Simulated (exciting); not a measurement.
# Core excitons at the Ti K edge of TiO2 (Rutile), part 2 of 3

How far do the exchange and direct terms reshape the Ti K edge of TiO2 (Rutile)?

exciting sodium; X-ray absorption, core-level Bethe-Salpeter equation, exchange and statically screened direct term, Tamm-Dancoff, all-electron LAPW+lo PBE.

So far. Step 3 (A richer basis for the empty states): Against the first ground state the total energy moves by -12 meV an atom and the gap by 0.00 eV.

### 4. Screening, kernels and BSE for Ti atom 1

The absorber has 4 O at 1.95 Å and 2 O at 1.98 Å (octahedral, site symmetry mmm).

File input.xml:

```
<input>
  <title>TiO2</title>
  <structure speciespath="." autormt="false" epslat="1.0e-5">
    <crystal>
      <basevect>8.6780003079 0.0000000000 0.0000000000</basevect>
      <basevect>0.0000000000 8.6780003079 0.0000000000</basevect>
      <basevect>0.0000000000 0.0000000000 5.5886760399</basevect>
    </crystal>
    <species speciesfile="Ti.xml" rmt="2.069">
      <atom coord="0.5000000000 0.5000000000 0.5000000000"/>
      <atom coord="0.0000000000 0.0000000000 0.0000000000"/>
    </species>
    <species speciesfile="O.xml" rmt="1.500">
      <atom coord="0.8049600000 0.1950400000 0.5000000000"/>
      <atom coord="0.6950400000 0.6950400000 0.0000000000"/>
      <atom coord="0.1950400000 0.8049600000 0.5000000000"/>
      <atom coord="0.3049600000 0.3049600000 0.0000000000"/>
    </species>
  </structure>
  <groundstate do="skip" xctype="GGA_PBE" ngridk="4 4 5" rgkmax="7" gmaxvr="14" nempty="8" swidth="0.001" maxscl="100" epsengy="1e-5"/>
  <xs xstype="BSE" ngridk="3 3 5" ngridq="3 3 5" vkloff="0.097 0.273 0.493" rgkmax="7" nempty="37" gqmax="3" lmaxapwwf="5" lmaxemat="2" broad="0.01727" tevout="true">
    <energywindow intv="178.311 179.928" points="439"/>
    <screening screentype="full" nempty="58"/>
    <BSE xas="true" xasspecies="1" xasatom="1" xasedge="K" bsetype="singlet" nstlxas="1 33"/>
    <qpointset>
      <qpoint>0 0 0</qpoint>
    </qpointset>
    <plan>
      <doonly task="xsgeneigvec"/>
      <doonly task="writepmatxs"/>
      <doonly task="scrgeneigvec"/>
      <doonly task="scrwritepmat"/>
      <doonly task="screen"/>
      <doonly task="scrcoulint"/>
      <doonly task="exccoulint"/>
    </plan>
  </xs>
</input>
```

File input.xml for the last start (plan only):

```
  <plan>
    <doonly task="bse"/>
  </plan>
```

On the command line:

```sh
$ OMP_NUM_THREADS=1 mpirun -n 4 exciting
$ OMP_NUM_THREADS=4 exciting
```

Numbers of over 12 decimals in the logs are rounded to 6 here.

Output:

```text
| EXCITING SODIUM started for task xsgeneigvec ( 301)                          =
One-shot GS runs for BSE calculations
One-shot GS runs for k+qmt/2 grids
Info(xsgeneigvec): Generating eigenvectors for Q-point      1
Info(xsgeneigvec): Generation of eigenvectors finished
| EXCITING SODIUM started for task writepmatxs ( 320)                          =
Info(writepmatxs): Momentum matrix elements finished
| EXCITING SODIUM started for task scrgeneigvec ( 401)                         =
One-shot GS runs for BSE calculations
One-shot GS runs for k+qmt/2 grids
Info(xsgeneigvec): Generating eigenvectors for Q-point      1
Using screening GS parameters.
Info(xsgeneigvec): Generation of eigenvectors finished
| EXCITING SODIUM started for task scrwritepmat ( 420)                         =
Info(writepmatxs): Momentum matrix elements finished
Info(scrwritepmat): Momentum matrix elements for screening finished
| EXCITING SODIUM started for task screen ( 430)                               =
Info(screenlauncher): Calculating screening for unshifted q-grid.
Info(screenlauncher): Number of q points:       9
Info(screenlauncher): lowest (partially)  unoccupied state:     25
Info(screenlauncher): highest (partially) occupied state  :     24
Info(screenlauncher): number of occupied states considered:   24
Info(screenlauncher): number of unoccupied states considered:   59
Info(screenlauncher): Starting loop over q-points
Info(screenlauncher): Screening for unshifted q-grid finished
Info(screenlauncher): Screening finished
| EXCITING SODIUM started for task scrcoulint ( 440)                           =
Info(scrcoulintlauncher): Setting up screened Coulomb interaction matrix W.
Info(scrcoulintlauncher): Using momentum transfer vectors from list :   1 to  1
Info(scrcoulintlauncher): Calculating screened Coulomb interaction matrix W
Info(scrcoulintlauncher): Momentum transfer list index: iqmt=  1
Info(scrcoulintlauncher): Momentum transfer: vqmtl=   0.000   0.000   0.000
Info(scrcoulintlauncher): Calculating RR block of W
Info(scrcoulint): Inspecting occupations...
Info(setranges_modxs): Number of non-reduced k-points:       45
Info(setranges_modxs): Number of states considered:       62
Info(setranges_modxs): Number of (partially) occupied states:       10
Info(setranges_modxs): Highest (partially) occupied states:       24
Info(setranges_modxs): Number of (partially) unoccupied states:       38
Info(setranges_modxs): Lowest (partially) unoccupied states:       25
Info(scrcoulint): Selecting transitions...
Info(select_transitions): Inspecting transitions in the  band interval:
  lowest occupied state:   1
  highest occupied state:   2
  lowest unoccupied state:  25
  highest unoccupied state:  57
  Opening gap with a scissor of:      0.000/H      0.000/eV
Info(select_transitions): Number of participating transitions:    2970
Info(scrcoulint): Size of file SCCLI will be about     0.067181 GB
Info(scrcoulint): Using q-grid
Info(scrcoulint): Number of reduced q-points:      9
Info(scrcoulint): Number of non-reduced q-points:     45
Info(scrcoulint): Calculating W(G1,G2,qr) fourier coefficients
Info(scrcoulint): Calculating W matrix elements
Info(scrcoulintlauncher): Screened coulomb interaction finished for iqmt=   1
| EXCITING SODIUM started for task exccoulint ( 441)                           =
Info(exccoulintlauncher): Setting up exchange interaction matrix V.
Info(exccoulintlauncher): Using momentum transfer vectors from list :   1 to  1
Info(exccoulintlauncher):Calculating exchange interaction matrix V
Info(exccoulintlauncher): Momentum transfer list index: iqmt=  1
Info(exccoulintlauncher): Momentum transfer: vqmtl=   0.000   0.000   0.000
Info(exccoulintlauncher): Calculating RR block of V
Info(exccoulint): Inspecting occupations...
Info(setranges_modxs): Number of non-reduced k-points:       45
Info(setranges_modxs): Number of states considered:       62
Info(setranges_modxs): Number of (partially) occupied states:       10
Info(setranges_modxs): Highest (partially) occupied states:       24
Info(setranges_modxs): Number of (partially) unoccupied states:       38
Info(setranges_modxs): Lowest (partially) unoccupied states:       25
Info(exccoulint): Selecting transitions...
Info(select_transitions): Inspecting transitions in the  band interval:
  lowest occupied state:   1
  highest occupied state:   2
  lowest unoccupied state:  25
  highest unoccupied state:  57
  Opening gap with a scissor of:      0.000/H      0.000/eV
Info(select_transitions): Number of participating transitions:    2970
Info(exccoulint): Size of file EXCLI will be about     0.067181 GB
Info(exccoulint): Generating plane wave matrix elements for momentum transfer iqmt=   1
  Timing (in seconds)	   :     350.488
Info(exccoulint): Generating V matrix elements
Info(exccoulint): Zeroing Coulomb potential at G+qmt index:  1
Info(exccoulintlauncher): Exchange interaction finished for iqmt=   1
| EXCITING SODIUM started for task bse ( 445)                                  =
Info(bselauncher): Init time:    0.485177
Info(bselauncher): Setting up and diagonalizing BSE Hamiltonian.
Info(bselauncher): Using momentum transfer vectors from list :   1 to  1
Info(bselauncher): Distributing qmt-points over   1 processes.
Info(bselauncher): BSE type: singlet
Info(bselauncher): Momentum transfer list index: iqmt=  1
Info(bselauncher): Momentum transfer: vqmtl=   0.000   0.000   0.000
Info(bse): Inspecting occupations...
Info(setranges_modxs): Number of non-reduced k-points:       45
Info(setranges_modxs): Number of states considered:       62
Info(setranges_modxs): Number of (partially) occupied states:       10
Info(setranges_modxs): Highest (partially) occupied states:       24
Info(setranges_modxs): Number of (partially) unoccupied states:       38
Info(setranges_modxs): Lowest (partially) unoccupied states:       25
Info(select_transitions): Inspecting transitions in the  band interval:
  lowest occupied state:   1
  highest occupied state:   2
  lowest unoccupied state:  25
  highest unoccupied state:  57
  Opening gap with a scissor of:      0.000/H      0.000/eV
Info(select_transitions): Number of participating transitions:    2970
Info(bse): Selecting transitions...
Info(bse):bsegap (eV):  4864.175982
Info(bse): Assembling BSE matrix
  RR/RA blocks of global BSE-Hamiltonian:
  Size of the Hamiltonian:    2970
  Number of k-points:      45
  Distributing matrix to   1 processes
  Local matrix shape   2970 x  2970
Info(bse): max local RAM needed for BSE matrices ~     0.131442 GB
Info(setup_bse_block): Setting up RR part of hamiltonian
Info(setup_bse_block): Singlet spin state
Info(bse): Diagonalizing RR Hamiltonian (TDA)
Info(bse): Invoking Lapack routine ZHEEVR
      2970 eigen solutions found in the interval:
         i1=       1 i2=    2970
Info(bse): Writing excition energies and oscillator strengths to text file.
Info(makespectrum_dist): Making spectrum using formula for coupling with time reversed AR basis.
Info(makespectrum_dist): Using formalism for vanishing momentum transfer.
Info(writederived): Writing quantities derived from the macroscopic dielectric function.
Info(bselauncher): Spectrum finished for iqmt=  1
Info(bselauncher): All done for BSE type singlet
```

Run time: 12 min. Hardware: 4 MPI ranks of Arm Neoverse V2, shared host.

Wall time by task: xsgeneigvec 13 s, writepmatxs 6.7 s, scrgeneigvec 13 s, scrwritepmat 4.4 s, screen 2.1 min, scrcoulint 3.2 min, exccoulint 5.9 min, bse 12 s.

The Ti K spectrum of Ti atom 1 (energy from the Kohn–Sham onset, core level to the lowest empty state found on the meshes used, 4864.09 eV; the ground-state mesh sets it, and the shifted mesh has its lowest transition 0.09 eV above it; Im ε scaled to the maximum of the singlet run; cut below the end of the band set):

```csv
E (eV),isotropic,ε ⊥ c,ε ∥ c
-1.5,0.01,0.01,0.01
-1.0,0.02,0.02,0.02
-0.5,0.04,0.03,0.04
0.0,0.07,0.07,0.09
0.5,0.09,0.07,0.11
1.0,0.07,0.06,0.08
1.5,0.05,0.04,0.05
2.0,0.04,0.04,0.04
2.5,0.06,0.05,0.07
3.0,0.08,0.07,0.12
3.5,0.09,0.07,0.11
4.0,0.07,0.07,0.09
4.5,0.05,0.05,0.06
5.0,0.04,0.04,0.04
5.5,0.03,0.03,0.03
6.0,0.04,0.04,0.03
6.5,0.05,0.05,0.03
7.0,0.06,0.08,0.04
7.5,0.10,0.12,0.06
8.0,0.12,0.14,0.09
8.5,0.19,0.23,0.11
9.0,0.27,0.34,0.12
9.5,0.32,0.41,0.15
10.0,0.32,0.39,0.19
10.5,0.29,0.35,0.17
11.0,0.26,0.30,0.20
11.5,0.30,0.32,0.27
12.0,0.37,0.40,0.33
12.5,0.40,0.43,0.33
13.0,0.40,0.43,0.35
13.5,0.40,0.41,0.39
14.0,0.41,0.43,0.39
14.5,0.49,0.52,0.44
15.0,0.75,0.80,0.65
15.5,0.98,1.12,0.69
16.0,0.92,1.04,0.68
16.5,0.76,0.79,0.69
17.0,0.70,0.71,0.68
17.5,0.70,0.70,0.71
18.0,0.69,0.61,0.84
18.5,0.68,0.52,1.00
19.0,0.74,0.58,1.05
19.5,0.86,0.81,0.97
20.0,0.90,0.86,0.96
20.5,0.89,0.83,1.00
21.0,0.86,0.80,0.96
21.5,0.83,0.82,0.84
22.0,0.73,0.75,0.69
22.5,0.74,0.82,0.59
23.0,0.75,0.83,0.59
23.5,0.71,0.77,0.59
24.0,0.63,0.68,0.52
24.5,0.46,0.50,0.38
```

Maxima (height): 0.4 eV (0.09), 3.2 eV (0.09), 9.7 eV (0.33), 15.7 eV (1.00), 20.3 eV (0.92) and 22.9 eV (0.76).

The Hamiltonian has 2970 rows. The lowest groups of eigenvalues and the brightest ones, on the scale above (the program counts from the shifted mesh's onset, 0.09 eV higher). Core spinors bring spin-forbidden partners, so dark means forbidden by spin or by symmetry, and the shifted mesh splits states that symmetry would keep together:

```csv
energy (eV),states within 10 meV,relative strength
-3.669,2,dark
-3.489,2,dark
-3.423,2,dark
-1.547,2,dark
-1.150,2,dark
-0.253,2,dark
0.237,6,0.056
15.645,2,0.64
15.657,2,0.76
17.927,6,0.63
19.806,2,0.62
20.273,6,1.00
22.575,2,0.94
22.850,4,0.63
```

### 5. Independent particles

Changes to input.xml since step 4:

```diff
@@ -23,3 +23,3 @@
     <screening screentype="full" nempty="58"/>
-    <BSE xas="true" xasspecies="1" xasatom="1" xasedge="K" bsetype="singlet" nstlxas="1 33"/>
+    <BSE xas="true" xasspecies="1" xasatom="1" xasedge="K" bsetype="IP" nstlxas="1 33"/>
     <qpointset>
@@ -28,9 +28,3 @@
     <plan>
-      <doonly task="xsgeneigvec"/>
-      <doonly task="writepmatxs"/>
-      <doonly task="scrgeneigvec"/>
-      <doonly task="scrwritepmat"/>
-      <doonly task="screen"/>
-      <doonly task="scrcoulint"/>
-      <doonly task="exccoulint"/>
+      <doonly task="bse"/>
     </plan>
```

On the command line:

```sh
$ OMP_NUM_THREADS=4 exciting
```

Output:

```text
| EXCITING SODIUM started for task bse ( 445)                                  =
Info(bselauncher): Init time:    0.483040
Info(bselauncher): Setting up and diagonalizing BSE Hamiltonian.
Info(bselauncher): Using momentum transfer vectors from list :   1 to  1
Info(bselauncher): Distributing qmt-points over   1 processes.
Info(bselauncher): BSE type: IP
Info(bselauncher): Momentum transfer list index: iqmt=  1
Info(bselauncher): Momentum transfer: vqmtl=   0.000   0.000   0.000
Info(bse): Inspecting occupations...
Info(setranges_modxs): Number of non-reduced k-points:       45
[...]
highest unoccupied state:  57
  Opening gap with a scissor of:      0.000/H      0.000/eV
Info(select_transitions): Number of participating transitions:    2970
Info(bse): Selecting transitions...
Info(bse):bsegap (eV):  4864.175982
Info(bse): IP requested, nothing much to do
Info(bse): Writing excition energies and oscillator strengths to text file.
Info(makespectrum_dist): Making spectrum using formula for coupling with time reversed AR basis.
Info(makespectrum_dist): Using formalism for vanishing momentum transfer.
Info(writederived): Writing quantities derived from the macroscopic dielectric function.
Info(bselauncher): Spectrum finished for iqmt=  1
Info(bselauncher): All done for BSE type IP
```

The job ended after 1.5 s (4 threads).

Maxima (height): 10.5 eV (0.28), 13.6 eV (0.36), 16.3 eV (0.91), 21.6 eV (0.96) and 23.8 eV (0.87); 2 lower ones aren't listed. Against the singlet run the r.m.s. difference is 22 %. Moving the earlier curve by +0.8 eV leaves 9 %. The highest maximum lies at 21.6 eV (0.96), against 15.7 eV (1.00).

### 6. Exchange alone

Changes to input.xml since step 5:

```diff
@@ -23,3 +23,3 @@
     <screening screentype="full" nempty="58"/>
-    <BSE xas="true" xasspecies="1" xasatom="1" xasedge="K" bsetype="IP" nstlxas="1 33"/>
+    <BSE xas="true" xasspecies="1" xasatom="1" xasedge="K" bsetype="RPA" nstlxas="1 33"/>
     <qpointset>
```

On the command line:

```sh
$ OMP_NUM_THREADS=4 exciting
```

Output:

```text
| EXCITING SODIUM started for task bse ( 445)                                  =
Info(bselauncher): Init time:    0.482359
Info(bselauncher): Setting up and diagonalizing BSE Hamiltonian.
Info(bselauncher): Using momentum transfer vectors from list :   1 to  1
Info(bselauncher): Distributing qmt-points over   1 processes.
Info(bselauncher): BSE type: RPA
Info(bselauncher): Momentum transfer list index: iqmt=  1
Info(bselauncher): Momentum transfer: vqmtl=   0.000   0.000   0.000
Info(bse): Inspecting occupations...
Info(setranges_modxs): Number of non-reduced k-points:       45
[...]
Info(setup_bse_block): Setting up RR part of hamiltonian
Info(setup_bse_block): Using RPA approximation
Info(bse): Diagonalizing RR Hamiltonian (TDA)
Info(bse): Invoking Lapack routine ZHEEVR
      2970 eigen solutions found in the interval:
         i1=       1 i2=    2970
Info(bse): Writing excition energies and oscillator strengths to text file.
Info(makespectrum_dist): Making spectrum using formula for coupling with time reversed AR basis.
Info(makespectrum_dist): Using formalism for vanishing momentum transfer.
Info(writederived): Writing quantities derived from the macroscopic dielectric function.
Info(bselauncher): Spectrum finished for iqmt=  1
Info(bselauncher): All done for BSE type RPA
```

It took 12 s on 4 threads.

Maxima (height): 10.5 eV (0.28), 13.6 eV (0.36), 16.3 eV (0.91), 21.6 eV (0.96) and 23.8 eV (0.87); 2 lower ones aren't listed. The spectrum is that of the independent-particle run within 1 %.

### 7. Direct term alone

Changes to input.xml since step 6:

```diff
@@ -23,3 +23,3 @@
     <screening screentype="full" nempty="58"/>
-    <BSE xas="true" xasspecies="1" xasatom="1" xasedge="K" bsetype="RPA" nstlxas="1 33"/>
+    <BSE xas="true" xasspecies="1" xasatom="1" xasedge="K" bsetype="triplet" nstlxas="1 33"/>
     <qpointset>
```

On the command line:

```sh
$ OMP_NUM_THREADS=4 exciting
```

Output:

```text
| EXCITING SODIUM started for task bse ( 445)                                  =
Info(bselauncher): Init time:    0.482581
Info(bselauncher): Setting up and diagonalizing BSE Hamiltonian.
Info(bselauncher): Using momentum transfer vectors from list :   1 to  1
Info(bselauncher): Distributing qmt-points over   1 processes.
Info(bselauncher): BSE type: triplet
Info(bselauncher): Momentum transfer list index: iqmt=  1
Info(bselauncher): Momentum transfer: vqmtl=   0.000   0.000   0.000
Info(bse): Inspecting occupations...
[...]
Info(setup_bse_block): Setting up RR part of hamiltonian
Info(setup_bse_block): Triplet spin state
Info(bse): Diagonalizing RR Hamiltonian (TDA)
Info(bse): Invoking Lapack routine ZHEEVR
      2970 eigen solutions found in the interval:
         i1=       1 i2=    2970
Info(bse): Writing excition energies and oscillator strengths to text file.
Info(makespectrum_dist): Making spectrum using formula for coupling with time reversed AR basis.
Info(makespectrum_dist): Using formalism for vanishing momentum transfer.
Info(writederived): Writing quantities derived from the macroscopic dielectric function.
Info(bselauncher): Spectrum finished for iqmt=  1
Info(bselauncher): All done for BSE type triplet
```

It took 12 s on 4 threads.

Maxima (height): 0.4 eV (0.09), 9.7 eV (0.33), 15.7 eV (1.00), 20.3 eV (0.92) and 22.9 eV (0.76); 1 lower ones aren't listed. The spectrum is that of the singlet run within 1 %.

(Continued in part 3 of 3.)

[Banner, clock and machine lines of the logs are left out without a mark of their own.]

[Logs are printed without paths, hosts, clocks, repeated set-up lines and the standing remarks that a program may print on its own settings, such as how far it seeks lower states.]

[Hosts, paths, dates, database ids (printed as entryN), source tags and the programs' standing remarks are cut or masked in the printed files.]
